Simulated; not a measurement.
# I(V) of Cu(111) / 3.5 Å vacuum / Zn(0001)

Aim: the current through Cu(111) / 3.5 Å vacuum / Zn(0001) against voltage, with the density solved under bias.

Calculated with an electronic-structure code; plane-wave DFT, PBEsol, PAW files; density and current solved under bias between two reservoirs (Landauer), atoms on ideal sites; PAW set soft_1.

## 1. Starting point

The cell holds 22 atoms: 12 Cu and 10 Zn. Its edges and angles: a = 2.556 Å, b = 2.556 Å, c = 64.651 Å, α = 90.0°, β = 90.0°, γ = 120.0°. It derives from Cu and Zn. Regions: left lead, 12 atoms (12 Cu); right lead, 10 atoms (10 Zn). Vacuum lies along c.

## 2. The bias sweep

The density is solved on a 9×9 mesh with one point along the slab's normal, since vacuum closes the cell; the transmission takes a finer 26×26 mesh, because tunnelling weighs small parts of the zone. The current is taken at 300 K, and the energy step of 0.036 eV resolves that Fermi function; the density is filled with the wider smearing of 0.1 eV, which the coarser mesh needs. The outer part of each lead acts as a reservoir. Both signs of the bias are run because the two electrodes differ.

Input file input.yaml:

```yaml
crystal:
  lattice:
    - [2.5561627297, 0.0, 0.0]
    - [-1.2780813649, 2.2137018601, 0.0]
    - [0.0, 0.0, 64.6505559986]
  atoms:
    - { symbol: Cu, position: [0.0, 0.0, 0.1082743975] }
    - { symbol: Cu, position: [0.3333333333, 0.6666666667, 0.1405571536] }
    - { symbol: Cu, position: [0.6666666667, 0.3333333333, 0.1728399097] }
    - { symbol: Cu, position: [0.0, 0.0, 0.2051226657] }
    - { symbol: Cu, position: [0.3333333333, 0.6666666667, 0.2374054218] }
    - { symbol: Cu, position: [0.6666666667, 0.3333333333, 0.2696881779] }
    - { symbol: Cu, position: [0.0, 0.0, 0.3019709339] }
    - { symbol: Cu, position: [0.3333333333, 0.6666666667, 0.33425369] }
    - { symbol: Cu, position: [0.6666666667, 0.3333333333, 0.3665364461] }
    - { symbol: Cu, position: [0.0, 0.0, 0.3988192022] }
    - { symbol: Cu, position: [0.3333333333, 0.6666666667, 0.4311019582] }
    - { symbol: Cu, position: [0.6666666667, 0.3333333333, 0.4633847143] }
    - { symbol: Zn, position: [0.6666666667, 0.3333333333, 0.5175219131] }
    - { symbol: Zn, position: [0.3333333333, 0.6666666667, 0.5591001008] }
    - { symbol: Zn, position: [0.6666666667, 0.3333333333, 0.6006782885] }
    - { symbol: Zn, position: [0.3333333333, 0.6666666667, 0.6422564762] }
    - { symbol: Zn, position: [0.6666666667, 0.3333333333, 0.6838346639] }
    - { symbol: Zn, position: [0.3333333333, 0.6666666667, 0.7254128516] }
    - { symbol: Zn, position: [0.6666666667, 0.3333333333, 0.7669910393] }
    - { symbol: Zn, position: [0.3333333333, 0.6666666667, 0.8085692271] }
    - { symbol: Zn, position: [0.6666666667, 0.3333333333, 0.8501474148] }
    - { symbol: Zn, position: [0.3333333333, 0.6666666667, 0.8917256025] }
kpoints:
  mp_grid: { grid: [9, 9, 1] }
hamiltonian:
  xc: pbesol
  pseudopotentials: { kind: paw, paw: { folder: soft_1 }, xc_functional: pbe }
scf:
  occupations: { method: fermi_dirac, width: 0.1 }
  max_iter: 80
output:
  current_voltage:
    leads: [[5, 6], [16, 18]]
    bias: [0.3, -0.3, 0.6, -0.6]
    kmesh: [26, 26]
    de: 0.036
    electrode_ends: [11, 12]
  write_potential: true
  write_density: true
  volumetric_format: npy
  elf: true
```

On the command line:

```sh
dft run input.yaml --threads 4 --pin off --max-ram 15360MiB --backend cpu --events-out ev --progress --plain --runs-dir out
```

Numbers of over 12 decimals in the logs are rounded to 6 here.

Log:

```text
Engine: dft, aarch64-unknown-linux-gnu
Pseudopotentials: kind: paw
Pseudopotential: Cu, paw, valence charge 19, recommended cutoff 420 eV (normal), soft_1/Cu.paw
Pseudopotential: Zn, paw, valence charge 12, recommended cutoff 420 eV (normal), soft_1/Zn.paw
Functional definition: PBEsol
  exchange = pbesol_x
  correlation = pbesol_c
Crystal: 22 atoms, lattice volume = 365.830 Å³
Basis set: ecut = 420 eV, 7315 PW (Γ)
Bands: 209, of which v1, the nominal top of the filled ones, is band 174 counted from 1 (173 counted from 0)
Symmetry: 6 space group operations
Space group: P3m1 (ITA 156), of the structure as read, at distance tolerance 7.2e-5 Å
k-points: 12 of 81 (time reversal used)
Non-local potential: Cu, projectors of the file, l = 0: 3, l = 1: 2, l = 2: 3, l = 3: 1
Non-local potential: Zn, projectors of the file, l = 0: 2, l = 1: 2, l = 2: 3, l = 3: 1
PAW form: soft (Blöchl's): semilocal exchange-correlation on the pseudo side does not see the compensation charge
PAW frozen core: Cu, regenerated for the run's functional, and the local potential with it (the file was generated under x = pbe(κ = 0.804, μ = 0.219515), c = pbe(β = 0.066725))
PAW frozen core: Zn, regenerated for the run's functional, and the local potential with it (the file was generated under x = pbe(κ = 0.804, μ = 0.219515), c = pbe(β = 0.066725))
PAW one-centre angular grid: Cu, 590 points (default); XC on 64 Gauss nodes
PAW one-centre angular grid: Zn, 590 points (default); XC on 64 Gauss nodes
Initial density: superposition of atomic densities (neutral atoms: chi_scale 0, normalization atom)
Initial wavefunctions: pseudopotential atomic-orbital guess
Functional: x = pbesol(κ = 0.804, μ = 0.123457), c = pbesol(β = 0.046)
SCF iter   1: F=—  HF=-111887.176160 eV  |F-HF|=—  |Δ(HF+E_count)|=         —  Δρ=1.88e-1  dr2=7.98e1  ethr=3.10e-3  ⟨swp⟩=6.6  Hψ=10916  notcnv=0  defer=131
preconditioner: auto → LDOS  [metal: Δε(μ)=0.100 eV  Ē_g=9.494 eV  σ=0.100 eV  W_gap=0.23  n_scr=54 (ndim 8)  ℏωp=30.8 eV  f_vac=0.183  D(μ)=6.93/eV (n_scr^D=38)  β→1.0]
SCF iter   2: F=—  HF=-111987.850968 eV  |F-HF|=—  |Δ(HF+E_count)|=    1.01e2  Δρ=3.76e-1  dr2=4.02e3  ethr=3.10e-3  ⟨swp⟩=4.0  Hψ=8187  notcnv=0  defer=214  recentre
SCF iter   3: F=—  HF=-111875.694973 eV  |F-HF|=—  |Δ(HF+E_count)|=    1.12e2  Δρ=5.16e-2  dr2=2.93e2  ethr=3.10e-3  ⟨swp⟩=3.7  Hψ=6411  notcnv=0  defer=231
SCF iter   4: F=—  HF=-111873.357938 eV  |F-HF|=—  |Δ(HF+E_count)|=    2.34e0  Δρ=2.41e-2  dr2=1.78e0  ethr=3.10e-3  ⟨swp⟩=2.1  Hψ=3864  notcnv=0  defer=237
SCF iter   5: F=—  HF=-111873.122952 eV  |F-HF|=—  |Δ(HF+E_count)|=   2.35e-1  Δρ=5.55e-3  dr2=4.35e-1  ethr=5.11e-4  ⟨swp⟩=2.4  Hψ=4010  notcnv=0  defer=211
SCF iter   6: F=—  HF=-111873.102427 eV  |F-HF|=—  |Δ(HF+E_count)|=   2.05e-2  Δρ=3.38e-3  dr2=2.47e-1  ethr=1.25e-4  ⟨swp⟩=2.0  Hψ=3278  notcnv=0  defer=211
SCF iter   7: F=—  HF=-111873.106397 eV  |F-HF|=—  |Δ(HF+E_count)|=   3.97e-3  Δρ=2.63e-3  dr2=3.43e-2  ethr=7.10e-5  ⟨swp⟩=2.0  Hψ=2439  notcnv=0  defer=211
SCF iter   8: F=—  HF=-111873.104369 eV  |F-HF|=—  |Δ(HF+E_count)|=   2.03e-3  Δρ=1.11e-3  dr2=3.66e-2  ethr=9.85e-6  ⟨swp⟩=1.9  Hψ=3415  notcnv=0  defer=211
SCF iter   9: F=—  HF=-111873.103990 eV  |F-HF|=—  |Δ(HF+E_count)|=   3.79e-4  Δρ=1.62e-4  dr2=3.09e-3  ethr=9.85e-6  ⟨swp⟩=1.1  Hψ=2643  notcnv=0  defer=211
SCF iter  10: F=—  HF=-111873.103952 eV  |F-HF|=—  |Δ(HF+E_count)|=   3.85e-5  Δρ=8.14e-5  dr2=8.43e-5  ethr=8.87e-7  ⟨swp⟩=1.8  Hψ=2775  notcnv=0  defer=211
SCF iter  11: F=—  HF=-111873.103833 eV  |F-HF|=—  |Δ(HF+E_count)|=   1.18e-4  Δρ=3.43e-5  dr2=9.22e-6  ethr=2.42e-8  ⟨swp⟩=1.8  Hψ=3246  notcnv=0  defer=211
SCF iter  12: F=—  HF=-111873.103835 eV  |F-HF|=—  |Δ(HF+E_count)|=   1.38e-6  Δρ=4.60e-5  dr2=7.14e-6  ethr=2.65e-9  ⟨swp⟩=2.0  Hψ=3645  notcnv=0  defer=211
SCF iter  13: F=—  HF=-111873.103834 eV  |F-HF|=—  |Δ(HF+E_count)|=   9.78e-7  Δρ=7.83e-6  dr2=8.39e-7  ethr=2.05e-9  ⟨swp⟩=2.0  Hψ=3082  notcnv=0  defer=211
SCF iter  14: F=—  HF=-111873.103834 eV  |F-HF|=—  |Δ(HF+E_count)|=   4.91e-8  Δρ=4.07e-6  dr2=2.81e-7  ethr=2.41e-10  ⟨swp⟩=1.8  Hψ=2585  notcnv=0  defer=211
SCF iter  15: F=-111873.103834 eV  HF=-111873.103834 eV  |F-HF|=4.97e-8  |Δ(HF+E_count)|=   2.44e-8  Δρ=3.87e-6  dr2=5.19e-8  ethr=2.87e-11  ⟨swp⟩=14.0  Hψ=11179  notcnv=0
SCF 1 converged in 15 iterations: F = -111873.103834 eV  dr2 = 5.19e-8
[...]
bias +0 V, iteration  1: dr2 9.23e-2 eV, mean Fermi level 9.8186 eV
bias +0 V, iteration  2: dr2 6.17e-3 eV, mean Fermi level 9.8228 eV
bias +0 V, iteration  3: dr2 1.44e-3 eV, mean Fermi level 9.8229 eV
bias +0 V, iteration  4: dr2 1.36e-4 eV, mean Fermi level 9.8235 eV
bias +0 V, iteration  5: dr2 5.86e-5 eV, mean Fermi level 9.8235 eV
bias +0 V, iteration  6: dr2 1.35e-5 eV, mean Fermi level 9.8236 eV
bias +0 V, iteration  7: dr2 2.97e-6 eV, mean Fermi level 9.8236 eV
bias +0 V, iteration  8: dr2 1.78e-7 eV, mean Fermi level 9.8236 eV
bias +0 V, iteration  9: dr2 2.35e-8 eV, mean Fermi level 9.8236 eV
bias +0.3 V, iteration  1: dr2 7.71e0 eV, mean Fermi level 9.7820 eV
bias +0.3 V, iteration  2: dr2 2.22e0 eV, mean Fermi level 9.7999 eV
bias +0.3 V, iteration  3: dr2 1.66e-2 eV, mean Fermi level 9.8200 eV
bias +0.3 V, iteration  4: dr2 6.42e-5 eV, mean Fermi level 9.8221 eV
bias +0.3 V, iteration  5: dr2 2.02e-5 eV, mean Fermi level 9.8227 eV
[...]
bias -0.6 V, iteration  6: dr2 5.59e-5 eV, mean Fermi level 9.8244 eV
bias -0.6 V, iteration  7: dr2 1.48e-5 eV, mean Fermi level 9.8246 eV
bias -0.6 V, iteration  8: dr2 3.16e-6 eV, mean Fermi level 9.8246 eV
bias -0.6 V, iteration  9: dr2 9.22e-7 eV, mean Fermi level 9.8246 eV
bias -0.6 V, iteration 10: dr2 1.01e-8 eV, mean Fermi level 9.8246 eV
transmission: 245 of 2450 steps passed
transmission: 490 of 2450 steps passed
[...]
transmission: 2520 of 2520 steps passed
WARN: The output density's exchange-correlation potential varies sharply where the density is thin. Do not read a vacuum level from v_tot or v_xc, or from such a field of the output density. On a cell that repeats whose density bears no net charge and no dipole along the vacuum's axis use v_es (v_loc + v_h of the components); under efield.dipole_correction with no amplitude use v_es + v_field, which holds any externa [...]
SCF converged after 15 iterations
Free energy (F): -111873.103834 eV
Harris-Foulkes:  -111873.103834 eV  (|F-HF|=4.97e-8)
Internal energy: -111872.948092 eV  (E = F + TS)
E sigma→0 (E₀):  -111873.025963 eV
Entropy (-TS):   -0.155742 eV (-7.079 meV/atom)
Fermi energy:    9.812090 eV
--- Per-component energies (eV) ---
  E_band       = -5516.656638
  E_kinetic    = 4621.284580
  E_local      = -1467495.662793  (includes V_loc(G=0)·N_el)
  E_nonlocal   = 18870.954515
  E_hartree    = 726552.715919
  E_xc         = -1603.142862
  E_vxc        = -1583.457566  (∫ρ·V_xc dr)
  E_paw        = -39920.400164  (= ΣΔE_a)
  E_vpaw       = -13035.132499  (= ΣTr[D̂ρ^β])
  E_aug_tail   = 0.009241  (compensation charges beyond the density's cutoff)
  E_ewald      = 647090.845481
  E_core_change = 10.447990  (= ΣΔE_core)
  E_smearing   = -0.155742  (= −TS)
  E_closure    = -0.000000  (closes the sum)
  Σ components = -111873.103834   (vs F -111873.103834, Δ=0.00e0)
--- Band table (eV; the first three rows and the last of 12) ---
  k-point 0: bands = [... 170 lower, 7.9456, 7.9456, 8.0501, 8.0501, 8.1397, 8.1397, 8.1529, 8.2235, ... 31 higher]
  k-point 1: bands = [... 170 lower, 7.9128, 7.9526, 8.0287, 8.0574, 8.1485, 8.1741, 8.2273, 8.2353, ... 31 higher]
  k-point 2: bands = [... 170 lower, 8.0687, 8.1643, 8.2358, 8.2448, 8.2654, 8.3918, 8.6941, 9.0679, ... 31 higher]
  k-point 11: bands = [... 170 lower, 11.8261, 11.8457, 12.0217, 12.4904, 12.9841, 13.0058, 13.0106, 13.0109, ... 31 higher]
--- Current–voltage curve ---
  leads      : [5, 6] from 7.00 to 29.96 and [16, 18] from 33.46 to 57.65 Å, reservoirs outside 21.61 and 42.26
  electrodes : end at 29.96 and 33.46 Å
  density    : 228 bands, filled at a thermal energy of 1.000e-1 eV; current at 300 K
  bias (V)   current (A)   every other point   every other energy   edges, levels   drop (V)   electrons moved   misfit (meV)   iterations
        +0      0.0000e0            0.0000e0             0.0000e0        0.0000e0     +0.000            0.00e0          101.6   9
      +0.3     5.6008e-6           5.1944e-6            5.6007e-6      3.0913e-11     +0.210           3.24e-3           87.4   10
      -0.3    -5.3818e-6          -5.1645e-6           -5.3820e-6      4.0006e-11     -0.222          -2.98e-3          122.4   9
      +0.6     1.1353e-5           1.0850e-5            1.1353e-5       1.3371e-9     +0.421           6.70e-3          100.5   10
      -0.6    -1.0738e-5          -1.0793e-5           -1.0738e-5      2.0570e-10     -0.446          -5.69e-3          132.9   10
  At 0 V the conductance is 1.8501e-5 S, 3.2695e14 S/m².
```

Elapsed: 13 min, on 4 threads of Arm Neoverse V1, shared host; peak memory 2.6 GiB; 43 min of CPU time.

Numbers from this step:

| Property | Result |
| --- | --- |
| free energy | -111873.1038 eV |
| energy at zero smearing | -111873.0260 eV |
| Fermi energy | 9.812 eV |
| conductance at 0 V | 3.27e14 S/m² |
| conductance at 0 V per cell | 0.2388 G₀ |
| current at 0.3 V | 5.60e-6 A |
| voltage drop at 0.3 V | 0.2102 V |
| current at -0.3 V | -5.38e-6 A |
| voltage drop at -0.3 V | -0.2220 V |
| current at 0.6 V | 1.14e-5 A |
| voltage drop at 0.6 V | 0.4206 V |
| current at -0.6 V | -1.07e-5 A |
| voltage drop at -0.6 V | -0.4459 V |
| cell area | 5.659 Å² |
| I/V at the lowest positive bias, per cell | 0.2410 G₀ |

Cell area 5.659 Å². The current through one cell, I by bias:

```csv
bias (V),"current through one cell, I (μA)"
-0.600,-10.7
-0.300,-5.38
0.000,0
0.300,5.60
0.600,11.4
```

Curves for up to five of the biases; the window between the two Fermi levels is ±V/2. Transmission per spin, zone mean against energy, zero at the mean Fermi level; read off at these points:

| energy (eV) | 0 V | 0.3 V | -0.3 V | 0.6 V | -0.6 V |
| --- | --- | --- | --- | --- | --- |
| -0.576 | - | - | - | 0.209 | 0.226 |
| -0.504 | - | - | - | 0.214 | 0.221 |
| -0.468 | - | - | - | 0.218 | 0.225 |
| -0.396 | - | 0.218 | 0.223 | 0.222 | 0.233 |
| -0.360 | - | 0.220 | 0.225 | 0.224 | 0.227 |
| -0.288 | 0.218 | 0.222 | 0.221 | 0.230 | 0.232 |
| -0.216 | 0.222 | 0.225 | 0.225 | 0.233 | 0.230 |
| -0.180 | 0.225 | 0.229 | 0.227 | 0.234 | 0.218 |
| -0.108 | 0.232 | 0.234 | 0.228 | 0.236 | 0.221 |
| -0.072 | 0.238 | 0.237 | 0.227 | 0.237 | 0.225 |
| -0.036 | 0.241 | 0.239 | 0.226 | 0.239 | 0.227 |
| 0.000 | 0.239 | 0.242 | 0.229 | 0.243 | 0.228 |
| 0.072 | 0.236 | 0.245 | 0.238 | 0.250 | 0.230 |
| 0.108 | 0.238 | 0.248 | 0.236 | 0.252 | 0.234 |
| 0.180 | 0.242 | 0.245 | 0.237 | 0.258 | 0.240 |
| 0.216 | 0.246 | 0.248 | 0.240 | 0.260 | 0.239 |
| 0.288 | 0.247 | 0.253 | 0.244 | 0.253 | 0.242 |
| 0.360 | - | 0.254 | 0.251 | 0.261 | 0.239 |
| 0.396 | - | 0.252 | 0.252 | 0.264 | 0.237 |
| 0.468 | - | - | - | 0.268 | 0.240 |
| 0.504 | - | - | - | 0.270 | 0.241 |
| 0.576 | - | - | - | 0.277 | 0.247 |

Open channels of the leads at 0 V, zone mean against energy, zero at the Fermi level:

```csv
energy (eV),channels left,channels right
-0.288,0.786,0.623
-0.252,0.786,0.605
-0.216,0.786,0.596
-0.180,0.786,0.605
-0.144,0.786,0.605
-0.108,0.786,0.605
-0.072,0.803,0.587
-0.036,0.803,0.570
0.000,0.803,0.552
0.036,0.803,0.552
0.072,0.786,0.552
0.108,0.786,0.552
0.144,0.803,0.552
0.180,0.803,0.552
0.216,0.803,0.561
0.252,0.848,0.570
0.288,0.839,0.552
```

Hartree potential energy less that at 0 V, planar mean against z:

| z (Å) | 0.3 V (eV) | -0.3 V (eV) | 0.6 V (eV) | -0.6 V (eV) |
| --- | --- | --- | --- | --- |
| 0.0 | -0.00906 | 0.00388 | -0.0168 | 0.00421 |
| 2.5 | 0.0630 | -0.0675 | 0.123 | -0.131 |
| 5.0 | 0.132 | -0.134 | 0.258 | -0.258 |
| 7.5 | 0.146 | -0.146 | 0.292 | -0.287 |
| 10.0 | 0.143 | -0.143 | 0.286 | -0.282 |
| 12.5 | 0.136 | -0.138 | 0.269 | -0.273 |
| 15.0 | 0.127 | -0.131 | 0.251 | -0.260 |
| 17.5 | 0.122 | -0.127 | 0.242 | -0.252 |
| 20.0 | 0.111 | -0.118 | 0.220 | -0.235 |
| 22.5 | 0.106 | -0.113 | 0.214 | -0.224 |
| 25.0 | 0.105 | -0.112 | 0.213 | -0.224 |
| 27.5 | 0.0950 | -0.0990 | 0.193 | -0.196 |
| 30.0 | 0.108 | -0.110 | 0.219 | -0.211 |
| 32.5 | -0.0680 | 0.0658 | -0.136 | 0.138 |
| 35.0 | -0.0730 | 0.0712 | -0.150 | 0.150 |
| 37.5 | -0.0839 | 0.0856 | -0.171 | 0.180 |
| 40.0 | -0.0855 | 0.0901 | -0.172 | 0.187 |
| 42.5 | -0.0990 | 0.104 | -0.198 | 0.210 |
| 45.0 | -0.104 | 0.112 | -0.207 | 0.226 |
| 47.5 | -0.107 | 0.116 | -0.218 | 0.229 |
| 50.0 | -0.131 | 0.134 | -0.263 | 0.261 |
| 52.5 | -0.135 | 0.141 | -0.269 | 0.274 |
| 55.0 | -0.139 | 0.147 | -0.278 | 0.284 |
| 57.5 | -0.148 | 0.153 | -0.295 | 0.297 |
| 60.0 | -0.135 | 0.135 | -0.265 | 0.253 |
| 62.5 | -0.0705 | 0.0656 | -0.137 | 0.121 |

Valence density in the ca plane at fractional y = 0.333, with atoms of Cu and Zn within 0.2 Å of it. It is the smooth field of the valence electrons, not physical close to the nuclei.

Ten steps, logarithmic in the rise over the least value, from '0' (0 e/Å³) to '9' (57 e/Å³), each cell a mean:
```
44100010000000002442000001232100000000001232
87310000000000014884100001575200000000002575
98410000000000015995100002686200000000002786
76300000000000014773000001464100000000001564
33100110000110001331000000122100001100001221
10000121001221000110000000010000011110000010
00000221001221000000000000000000011110000000
11000121000111000110000000011000001100000110
```
Columns run along c (16.0 Å, from fractional 0.37 to 0.61 of the cell), rows up along a (2.6 Å). Atoms in or near the plane, at fractional coordinates: Cu at (0.46, 0.67), Zn at (0.52, 0.67), Zn at (0.60, 0.67).

ELF in the ca plane at fractional y = 0.333, with atoms of Cu and Zn within 0.2 Å of it. It is the smooth field of the valence electrons, not physical close to the nuclei.

Values, 5 rows by 16 columns, each cell a mean:
```
0.20 0.22 0.20 0.22 0.20 0.20 0.21 0.15 0.13 0.12 0.11 0.22 0.29 0.27 0.17 0.06
0.43 0.24 0.25 0.23 0.26 0.20 0.46 0.14 0.12 0.07 0.06 0.23 0.42 0.34 0.14 0.01
0.19 0.21 0.19 0.22 0.20 0.20 0.19 0.15 0.13 0.13 0.11 0.22 0.28 0.26 0.17 0.07
0.19 0.20 0.16 0.20 0.16 0.20 0.19 0.19 0.14 0.27 0.26 0.21 0.17 0.19 0.24 0.25
0.19 0.20 0.16 0.20 0.16 0.20 0.19 0.18 0.14 0.26 0.25 0.21 0.17 0.19 0.24 0.25
```
Columns run along c (16.0 Å, from fractional 0.37 to 0.61 of the cell), rows up along a (2.6 Å). Atoms in or near the plane, at fractional coordinates: Cu at (0.46, 0.67), Zn at (0.52, 0.67), Zn at (0.60, 0.67).

Electrostatic potential energy in the ca plane at fractional y = 0.333, with atoms of Cu and Zn within 0.2 Å of it. With pseudopotentials it is smooth inside the atoms' cores, unlike the true potential.

Values in eV, 5 rows by 16 columns, each cell a mean:
```
-31   8   7  11   8   4 -35   3  12 -19 -22  11   7  10   0 -36
-50   7  11  12  11  -1 -55  -4  12 -34 -39  10  10  11  -8 -56
-28   9   7  11   6   5 -32   4  12 -17 -20  11   6   9   1 -34
  6   7  -7   7  -8   9   5  12  13   7   6  11  -8   5  10   3
  5   7  -7   7  -7   9   5  12  13   7   6  11  -7   5  10   3
```
Columns run along c (16.0 Å, from fractional 0.37 to 0.61 of the cell; values clipped at the 3rd and 97th percentile), rows up along a (2.6 Å). Atoms in or near the plane, at fractional coordinates: Cu at (0.46, 0.67), Zn at (0.52, 0.67), Zn at (0.60, 0.67).

The biased cycles converged, and the potential of a lead differs from one period to the next by at most 133 meV, more than the few hundredths of an eV wanted.

By hand: at 0.6 V the transmission averages 0.244 per spin between −V/2 and V/2, so I ≈ G0 T V = 7.748×10⁻⁵ S × 0.244 × 0.6 V = 1.1e-5 A, against 1.1e-5 A from the program's sum.

## 3. Slope of the curve

This step: plane-wave DFT, PBEsol, PAW files; density and current solved under bias between two reservoirs (Landauer), differences of the sweep; PAW set soft_1.

dI/dV by differences against bias:

```
bias (V)  dI/dV by differences (G0 a cell)
  -0.450                             0.230
  -0.150                             0.232
   0.150                             0.241
   0.450                             0.247
```

Rectification, by row:

```
|V| (V)  I(+V) / |I(-V)|
    0.3            1.041
    0.6            1.057
```

## 4. What came out

```json
{
  "conductance at 0 V": "3.3e14 S/m²",
  "current density at -0.6 V": "-1.90e14 A/m²",
  "current density at -0.3 V": "-9.51e13 A/m²",
  "current density at 0.3 V": "9.90e13 A/m²",
  "current density at 0.6 V": "2.01e14 A/m²",
  "voltage drop at 0.6 V": "0.421 V"
}
```

In words: The junction passes 2.0e14 A/m² at 0.6 V and has a conductance of 3.3e14 S/m² at 0 V. With 0.24 G0 per surface cell the junction lies between tunnelling and contact. 70.1 % of the bias falls between the cuts in the two leads at 0.6 V, the rest at the reservoirs. From 0.3 to 0.6 V in size, I/V changes by a factor of 1.0 on the positive branch (near linear) and 1.00 on the negative one (near linear). At ±0.6 V the two directions differ by 5.7 % (0.53 % on the half mesh), too little to show a rectification. The leads' potential fails to repeat by up to 133 meV, more than the few hundredths of an eV wanted. On every other k-point the current differs by up to 7.3 % (at 0.3 V), a sign, though no proof, that the mesh serves. Zn(0001) is compressed by 4.1 % in plane to fit Cu(111), at its own atomic volume.

[Logs are printed without paths, hosts, clocks, repeated set-up lines and the standing remarks that a program may print on its own settings, such as how far it seeks lower states.]

[Hosts, paths, dates, database ids (printed as entryN), source tags and the programs' standing remarks are cut or masked in the printed files.]
